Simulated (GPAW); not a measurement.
Entries from a set of simulations; values are calculated unless marked as measured.

```json
{"subject": "BiCl3 monolayer: work function by functional and basis", "lattice_ang": [[7.1287, 0.0, 0.0], [-3.5644, 6.1736, 0.0], [0.0, 0.0, 21.1375]], "atoms": [["Cl", 0.6314, 0.0, 0.4258], ["Cl", 0.0, 0.6314, 0.4258], ["Cl", 0.3686, 0.3686, 0.4258], ["Bi", 0.3333, 0.6667, 0.5], ["Bi", 0.6667, 0.3333, 0.5], ["Cl", 0.3686, 1.0, 0.5742], ["Cl", 1.0, 0.3686, 0.5742], ["Cl", 0.6314, 0.6314, 0.5742]], "method": "GPAW, PAW setups; slab in vacuum (and 2 further levels or steps)", "program": "GPAW 26.7.0", "settings_of_one_run": "mode pw, cutoff 400 eV, PBE, k mesh (6, 6), fermi-dirac smearing, smearing width 0.05 eV, nbands 160, dipole on, probe 6.8 Å, vac 9 Å", "cost": "9 runs, 2 h in all on 1 thread of Arm Neoverse V1, shared host (the runs of this entry)", "notes": "Work functions of a gapped slab move with the place of the Fermi level in the gap; over the runs without a planted fault the highest filled level on the mesh lies 7.49 (lcao) to 8.19 eV (vdW-DF2) under the upper vacuum level. The layer’s cell and atoms come from the relaxation; spin-orbit coupling and temperature are left out.", "results": {"work_function_both_faces_fermi_level_placed_in_the_gap_by_the_smearing": "5.46 eV", "ionisation_energy_from_the_upper_face_highest_filled_level_on_the_mesh": "7.79 eV", "electron_affinity_from_the_upper_face_lowest_empty_kohn_sham_level_on_the_mesh": "4.44 eV", "dipole_along_the_normal": "-4.2e-4 e Å"}}
```

[Logs are printed without paths, hosts, clocks, repeated set-up lines and the standing remarks that a program may print on its own settings, such as how far it seeks lower states.]

[Hosts, paths, dates, database ids (printed as entryN), source tags and the programs' standing remarks are cut or masked in the printed files.]
